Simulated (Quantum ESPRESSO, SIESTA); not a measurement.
# diamond Ge: pressure against volume, fitted and tested on a withheld row

System: diamond Ge, 2 Ge in the cell, space group Fd-3m.

Method: Kohn-Sham DFT, PBEsol, GBRV 1.5 ultrasoft pseudopotentials, plane waves (Quantum ESPRESSO 7.5). Settings shared by all rows: setting pp gbrv-pbesol-1.5, setting xc PBEsol, setting ecut 45, setting ecutrho 270, setting stress on, setting alpha 0.7, setting mix plain, setting width 0.01, setting sym 1, setting ε 1.00e-8, setting k (7, 7, 7), 7×7×7 k-mesh.

Each row is one run; the cell is scaled evenly and the fractional positions agree within 0.0002.

The table, with one value held back (times on 2 MPI ranks of Arm Neoverse V2, shared host):

```
volume (Å³/atom)  pressure (GPa)   time
          21.977           2.418  3.2 s
          22.455           0.767  4.5 s
          22.932               ?  4.5 s
           23.41          -1.855  4.6 s
          23.888          -2.943  4.8 s
          24.366          -3.943  5.1 s
          24.843          -4.855  5.2 s
          25.321          -5.659  5.2 s
          25.799          -6.370  5.2 s
```

What pressure should the row at volume = 22.932 Å³/atom hold? Fit a suitable law to the other rows.

**Law.** The bulk modulus is B = −dP/d ln V, and it changes with volume, so the pressure is fitted as a parabola in u = ln(V/23.888). In symbols, P = c0 + c1 u + c2 u², with pressure in GPa.

**Fit.** Least squares on 8 rows gives c0 = -2.96023, c1 = -53.5776 and c2 = 124.074.

```
volume (Å³/atom)          u  computed      fit  computed − fit
          21.977   -0.08338     2.418   2.3696          0.0484
          22.455  -0.061863     0.767   0.8291         -0.0621
           23.41  -0.020213    -1.855  -1.8266         -0.0284
          23.888          0    -2.943  -2.9602          0.0172
          24.366   0.019812    -3.943  -3.9730          0.0300
          24.843     0.0392    -4.855  -4.8698          0.0148
          25.321   0.058258    -5.659  -5.6604          0.0014
          25.799   0.076959    -6.370  -6.3487         -0.0213
```

At V = 23.888, where u = 0, the slope gives B = −dP/d ln V = 53.6 GPa. The fit crosses zero pressure at u = -0.0496, V = 22.73 Å³/atom.

**Prediction.** At volume = 22.932 Å³/atom, u = -0.040843, so the law predicts -0.5650 GPa. The computed value is -0.540 GPa, 0.0250 above the prediction. The row lies between fitted rows, so this is an interpolation. The miss is smaller than the rms residual of the fit, 0.0333.

[Logs are printed without paths, hosts, clocks, repeated set-up lines and the standing remarks that a program may print on its own settings, such as how far it seeks lower states.]

[Hosts, paths, dates, database ids (printed as entryN), source tags and the programs' standing remarks are cut or masked in the printed files.]
